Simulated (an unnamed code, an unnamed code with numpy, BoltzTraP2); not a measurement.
## KNaF2 (invented, alpha-NaFeO2 type): gap against pressure, fitted and tested on a withheld row

System: KNaF2 (invented, alpha-NaFeO2 type), 1 Na, 1 K and 2 F in the cell, space group R-3m. Cell as run: a = 6.144, b = 6.144, c = 6.144 Å, angles 33.1, 33.1, 33.1°, 4 atoms. From the study “KNaF2 (invented, alpha-NaFeO2 type): band edges against volume”.

Method: DFT PBEsol, scalar-relativistic, plane waves, PAW (unnamed code). Settings shared by all rows: cutoff 420 eV, 9×9×9 k-mesh. A parabola through the 4 points from -2.0 to 1.3 GPa with the conduction minimum at Γ gives a gap of 6.08 eV and a slope of 126 meV/GPa at zero pressure. Semilocal functionals usually give gaps that are too small, and light masses that are too light along with them. The structure was built on a prototype and is not known to exist; its stability against other structures was not tested.

The table, with one value held back:

```csv
pressure (GPa),gap (eV)
-1.96,?
-1.06,5.945
0,6.084
1.26,6.234
2.76,6.394
5.21,6.627
9.2,6.950
```

Q: Choose a law, fit it, and give the withheld gap (pressure = -1.96 GPa).

**Law.** While the same band edges bound the gap, it moves smoothly with the deformation; a parabola in x, the pressure holds the slope and its change. In symbols, E_g = c0 + c1 x + c2 x², with gap in eV.

**Fit.** Least squares on 6 rows gives c0 = 6.08123, c1 = 0.12099 and c2 = -0.0029069.

| pressure (GPa) | computed | fit | computed − fit |
| --- | --- | --- | --- |
| -1.06 | 5.945 | 5.9497 | -0.0047 |
| 0 | 6.084 | 6.0812 | 0.0028 |
| 1.26 | 6.234 | 6.2291 | 0.0049 |
| 2.76 | 6.394 | 6.3930 | 0.0010 |
| 5.21 | 6.627 | 6.6327 | -0.0057 |
| 9.2 | 6.950 | 6.9483 | 0.0017 |

The slope at x = 0 is 0.121 eV per GPa.

**Prediction.** At pressure = -1.96 GPa the law predicts 5.8329 eV. The computed value is 5.813 eV, 0.0199 below the prediction (0.3 % of it). The row lies beyond the fitted rows, so this is an extrapolation. The miss is 5.1 times the rms residual of the fit, 0.0039.

So the prediction fails: the law follows the fitted rows but not this one.

Wall times in the study that this comes from, which may hold more runs than are used here (PBEsol, KNaF2, 4 atoms), all on 4 threads of Arm Neoverse V2, shared host:

| program | run | k-mesh | cutoff | dense mesh | runs | wall time |
| --- | --- | --- | --- | --- | --- | --- |
| unnamed code | SCF | 6×6×6 | 420 eV | – | 1 | 0.63 s |
| unnamed code | cell relaxation | 6×6×6 | 420 eV | – | 1 | 3.5 s |
| unnamed code | cell relaxation | 9×9×9 | 420 eV | – | 8 | 4.2 to 8.2 s each |
| unnamed code | SCF, dense-mesh levels and bands, from a saved state | 9×9×9 | 420 eV | 18×18×18 | 7 | 6.2 to 8.4 s each |
| unnamed code | SCF and states at listed k-points, from a saved state | 9×9×9 | 420 eV | – | 21 | 1.3 to 3.2 s each |
| BoltzTraP2 | BoltzTraP2 interpolation and integration | – | – | 18×18×18 | 7 | 5.4 to 6.2 s each |

[Launcher and loader lines and one remark on files are left out of these logs.]

[Logs are printed without paths, hosts, clocks, repeated set-up lines and the standing remarks that a program may print on its own settings, such as how far it seeks lower states.]

[Hosts, paths, dates, database ids (printed as entryN), source tags and the programs' standing remarks are cut or masked in the printed files.]
